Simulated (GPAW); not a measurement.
# Work function of 2H-CrSe2 monolayer at several levels, part 2 of 2

Aim: the work function of both faces of 2H-CrSe2 monolayer, and its spread over functionals and bases. Where a layer proves gapped, the work function hangs on where the smearing puts the Fermi level, and the band edges take its place.

GPAW 26.7.0; GPAW, PAW setups; layer in a repeated cell with vacuum, relaxation of atoms and in-plane cell (the session's first sound run).

So far, upper work function (eV): step 3 (the slab's potential, PBE, GPAW) 4.91; step 5 (OptPBE vdW: xc = "optPBE-vdW", GPAW, PAW setups, GPAW) 5.15; step 6 (self-consistent run: xc = "LDA") 5.18; step 7 (self-consistent run: xc = "RPBE") 4.80; step 8 (self-consistent run: xc = "vdW-DF2", GPAW, PAW setups, GPAW) 5.29.

## 9. Real-space grid: mode = "fd"

Level of this step: GPAW, PAW setups; slab in vacuum (GPAW).

A real-space grid is a second complete basis, so it checks the plane-wave result.

run.py

```python
import json
import numpy as np
from ase import Atoms
from gpaw import GPAW

slab = Atoms(
    ['Se', 'Cr', 'Se'],
    positions=[
        [-0.00000, 1.85339, 7.00000],
        [-0.00000, -0.00000, 8.57473],
        [-0.00000, 1.85339, 10.14948]],
    cell=[[3.21017, -0.0, 0.0], [-1.60508, 2.78008, 0.0], [0.0, 0.0, 17.1495]],
    pbc=[True, True, False])

slab.calc = GPAW(mode='fd', h=0.18, xc='PBE', kpts={'size': (12, 12, 1), 'gamma': True},
                 occupations={'name': 'fermi-dirac', 'width': 0.05}, nbands='160%',
                 convergence={'density': 1e-05}, maxiter=200,
                 poissonsolver={'dipolelayer': 'xy'},
                 symmetry={'tolerance': 1e-3}, txt='slab.txt')
result = {}
energy = slab.get_potential_energy()
fermi = slab.calc.get_fermi_level()
v = slab.calc.get_electrostatic_potential().mean((0, 1)) - fermi
n = slab.calc.get_pseudo_density().mean((0, 1))
L = slab.cell[2, 2]
z = np.arange(len(v)) * L / len(v)
low, high = slab.positions[:, 2].min(), slab.positions[:, 2].max()
below, above = np.interp([low - 4.8, high + 4.8], z, v)
slopes = [np.interp(x, z, np.gradient(v, z)) for x in (low - 4.8, high + 4.8)]
eps = np.array([[slab.calc.get_eigenvalues(k, s) for k in range(len(slab.calc.get_ibz_k_points()))]
                for s in range(slab.calc.get_number_of_spins())]) - fermi
top, bottom = eps[eps < 0].max(), eps[eps > 0].min()
dipole = slab.get_dipole_moment()[2]
print(f'energy {energy:.4f} eV, Fermi level {fermi:.4f} eV, dipole {dipole:.5f} e A')
print(f'potential 4.8 A off the faces, from the Fermi level: lower {below:.4f} eV, upper {above:.4f} eV')
print(f'slope of the potential there: lower {slopes[0]:.5f}, upper {slopes[1]:.5f} eV/A')
print(f'nearest levels on the mesh: {top:.4f} and {bottom:.4f} eV')
print('magnetic moment', round(slab.get_magnetic_moment(), 3))
result.update(energy=energy, fermi=fermi, dipole=dipole, below=below, above=above, slopes=slopes, edges=[top, bottom],
              z=z.tolist(), v=v.tolist(), n=n.tolist(), positions=slab.positions.tolist(),
              forces=slab.get_forces(apply_constraint=False).tolist(), moments=slab.get_magnetic_moments().tolist())
json.dump(result, open('result.json', 'w'))
```

Command:

```bash
> OMP_NUM_THREADS=1 OPENBLAS_NUM_THREADS=1 python run.py
```

Output:

```text
energy -17.8256 eV, Fermi level -4.9052 eV, dipole -0.00020 e A
potential 4.8 A off the faces, from the Fermi level: lower 4.9027 eV, upper 4.9076 eV
slope of the potential there: lower -0.00015, upper 0.00015 eV/A
nearest levels on the mesh: -0.3712 and 0.3700 eV
magnetic moment 0.0
```

Wall time 100 s (1 thread of Arm Neoverse V2, shared host); peak memory 0.34 GiB.

This step gave:

```
dipole along the normal                    : -1.97e-4 e·Å
levels nearest the Fermi level on the mesh : -0.3712, 0.3700 eV from the Fermi level
upper work function                        : 4.908 eV
lower work function                        : 4.903 eV
upper ionisation energy                    : 5.279 eV
```

Table of electrostatic potential energy of an electron (without an applied field's), less the Fermi level, planar mean by z:

```csv
z (Å),"electrostatic potential energy of an electron (without an applied field's), less the Fermi level, planar mean (eV)"
0.0,4.91
0.5,4.90
1.0,4.90
1.5,4.90
2.0,4.90
2.5,4.90
3.0,4.90
3.5,4.90
4.0,4.89
4.5,4.87
5.0,4.75
5.5,4.24
6.0,1.96
6.5,-7.18
7.0,-22.0
7.5,-8.83
8.0,-5.96
8.5,-13.9
9.0,-8.21
9.5,-6.03
10.0,-20.1
10.5,-12.5
11.0,0.355
11.5,3.87
12.0,4.67
12.5,4.85
13.0,4.89
13.5,4.90
14.0,4.91
14.5,4.91
15.0,4.91
15.5,4.91
16.0,4.91
16.5,4.91
17.0,4.91
```

The highest filled level lies 0.371 eV under the Fermi level, so the ionisation energy from the upper face is 4.908 + 0.371 = 5.279 eV, against 5.277 eV in the base run.

## 10. Atomic orbitals: mode = "lcao"

Atom-centred orbitals end a few angstrom from the surface, which tests how much the density's tail matters.

run.py: that of step 9 with these lines changed.

```diff
@@ -14,4 +14,4 @@
 
-slab.calc = GPAW(mode='fd', h=0.18, xc='PBE', kpts={'size': (12, 12, 1), 'gamma': True},
-                 occupations={'name': 'fermi-dirac', 'width': 0.05}, nbands='160%',
+slab.calc = GPAW(mode='lcao', basis='dzp', h=0.18, xc='PBE', kpts={'size': (12, 12, 1), 'gamma': True},
+                 occupations={'name': 'fermi-dirac', 'width': 0.05}, nbands='120%',
                  convergence={'density': 1e-05}, maxiter=200,
```

Output:

```text
energy -16.8895 eV, Fermi level -4.7404 eV, dipole -0.00020 e A
potential 4.8 A off the faces, from the Fermi level: lower 4.7379 eV, upper 4.7429 eV
slope of the potential there: lower 0.00000, upper 0.00000 eV/A
nearest levels on the mesh: -0.3670 and 0.3606 eV
magnetic moment 0.0
```

Wall time 37 s (1 thread); peak memory 0.22 GiB.

This step gave:

```yaml
dipole_along_the_normal: -1.98e-4 e·Å
levels_nearest_the_fermi_level_on_the_mesh: -0.3670, 0.3606 eV from the Fermi level
upper_work_function: 4.743 eV
lower_work_function: 4.738 eV
upper_ionisation_energy: 5.110 eV
```

The electrostatic potential energy of an electron (without an applied field's), less the Fermi level, planar mean by z:

```csv
z (Å),"electrostatic potential energy of an electron (without an applied field's), less the Fermi level, planar mean (eV)"
0.0,4.74
0.5,4.74
1.0,4.74
1.5,4.74
2.0,4.74
2.5,4.74
3.0,4.74
3.5,4.74
4.0,4.74
4.5,4.73
5.0,4.68
5.5,4.25
6.0,2.02
6.5,-7.17
7.0,-22.1
7.5,-8.93
8.0,-5.99
8.5,-13.9
9.0,-8.23
9.5,-6.11
10.0,-20.2
10.5,-12.5
11.0,0.406
11.5,3.90
12.0,4.62
12.5,4.73
13.0,4.74
13.5,4.74
14.0,4.74
14.5,4.74
15.0,4.74
15.5,4.74
16.0,4.74
16.5,4.74
17.0,4.74
```

The highest filled level lies 0.367 eV under the Fermi level, so the ionisation energy from the upper face is 4.743 + 0.367 = 5.110 eV, against 5.277 eV in the base run.

## 11. All levels side by side

Times are for 1 thread of Arm Neoverse V2, shared host. The runs compared:

```csv
no.,run,upper ionisation energy (eV),time,memory (GiB)
1,pw,5.277,16 s,0.17
2,revPBE,5.170,15 s,0.17
3,optPBE vdW,5.514,21 s,0.27
4,LDA,5.555,21 s,0.16
5,RPBE,5.168,15 s,0.17
6,vdW DF2,5.657,20 s,0.27
7,fd,5.279,100 s,0.34
8,lcao,5.110,37 s,0.22
```

## 12. Side by side

Results and costs are gathered.

This step: comparison of work functions, dipole and cost (GPAW 26.7.0).

Ladder, by row:

```csv
step,code,"work function, upper (eV)","work function, lower (eV)",dipole (e Å),wall time (s),peak memory (GiB),threads
pw,GPAW,4.905,4.9,2.28e-5,16.01,0.17,1
revPBE,GPAW,4.799,4.794,2.22e-5,15.05,0.17,1
optPBE-vdW,GPAW,5.146,5.141,2.33e-5,20.87,0.27,1
LDA,GPAW,5.181,5.176,2.59e-5,21.33,0.16,1
RPBE,GPAW,4.797,4.792,2.20e-5,15.09,0.17,1
vdW-DF2,GPAW,5.292,5.287,2.38e-5,20,0.27,1
fd,GPAW,4.908,4.903,-1.97e-4,99.65,0.34,1
lcao,GPAW,4.743,4.738,-1.98e-4,36.85,0.22,1
```

## 13. A changed run

One more run, with changed settings.

This step: GPAW, PAW setups; slab in vacuum (GPAW 26.7.0).

run.py: that of step 10 with these lines changed.

```diff
@@ -3,3 +3,3 @@
 from ase import Atoms
-from gpaw import GPAW
+from gpaw import GPAW, PW
 
@@ -14,5 +14,5 @@
 
-slab.calc = GPAW(mode='lcao', basis='dzp', h=0.18, xc='PBE', kpts={'size': (12, 12, 1), 'gamma': True},
-                 occupations={'name': 'fermi-dirac', 'width': 0.05}, nbands='120%',
-                 convergence={'density': 1e-05}, maxiter=200,
+slab.calc = GPAW(mode=PW(400), xc='PBE', kpts={'size': (12, 12, 1), 'gamma': True},
+                 occupations={'name': 'fermi-dirac', 'width': 0.05}, nbands='80%',
+                 convergence={'density': 1e-05}, maxiter=100,
                  poissonsolver={'dipolelayer': 'xy'},
```

Output:

```text
ValueError: Too few bands!  Electrons: 18.0, bands: 80%
```

Run time: 0.79 s. Hardware: 1 thread; peak memory 0.1 GiB.

The program refused the input before any cycle.

The program's message: “ValueError: Too few bands! Electrons: 18.0, bands: 80%”

The change that led to it: nbands = "80 % of the filled bands".

## 14. Outcome

```json
{"work function, both faces (Fermi level placed in the gap by the smearing)": "4.91 eV", "ionisation energy from the upper face (highest filled level on the mesh)": "5.28 eV", "electron affinity from the upper face (lowest empty Kohn-Sham level on the mesh)": "4.53 eV", "dipole along the normal": "2.3e-5 e Å, near the numerical noise"}
```

What this shows: With plane waves and PBE the ionisation energy from the upper face is 5.28 eV and the Kohn-Sham electron affinity 4.53 eV. The levels nearest the Fermi level on the mesh lie 0.742 eV apart, so the slab is gapped there: the smearing puts the Fermi level inside the gap, and from either face the ionisation energy is the work function plus 0.37 eV. Both are Kohn-Sham levels on the mesh, and semilocal gaps are too small, so the affinity tends to come out too large and the ionisation energy too small. Work functions of a gapped slab move with the place of the Fermi level in the gap; over the runs without a planted fault the highest filled level on the mesh lies 5.11 (lcao) to 5.66 eV (vdW-DF2) under the upper vacuum level. The runs had no spin polarisation, so a magnetic state, which thin layers of d-metal atoms can have, wasn't tested. The layer's cell and atoms come from the relaxation; spin-orbit coupling and temperature are left out.

[Logs are printed without paths, hosts, clocks, repeated set-up lines and the standing remarks that a program may print on its own settings, such as how far it seeks lower states.]

[Hosts, paths, dates, database ids (printed as entryN), source tags and the programs' standing remarks are cut or masked in the printed files.]
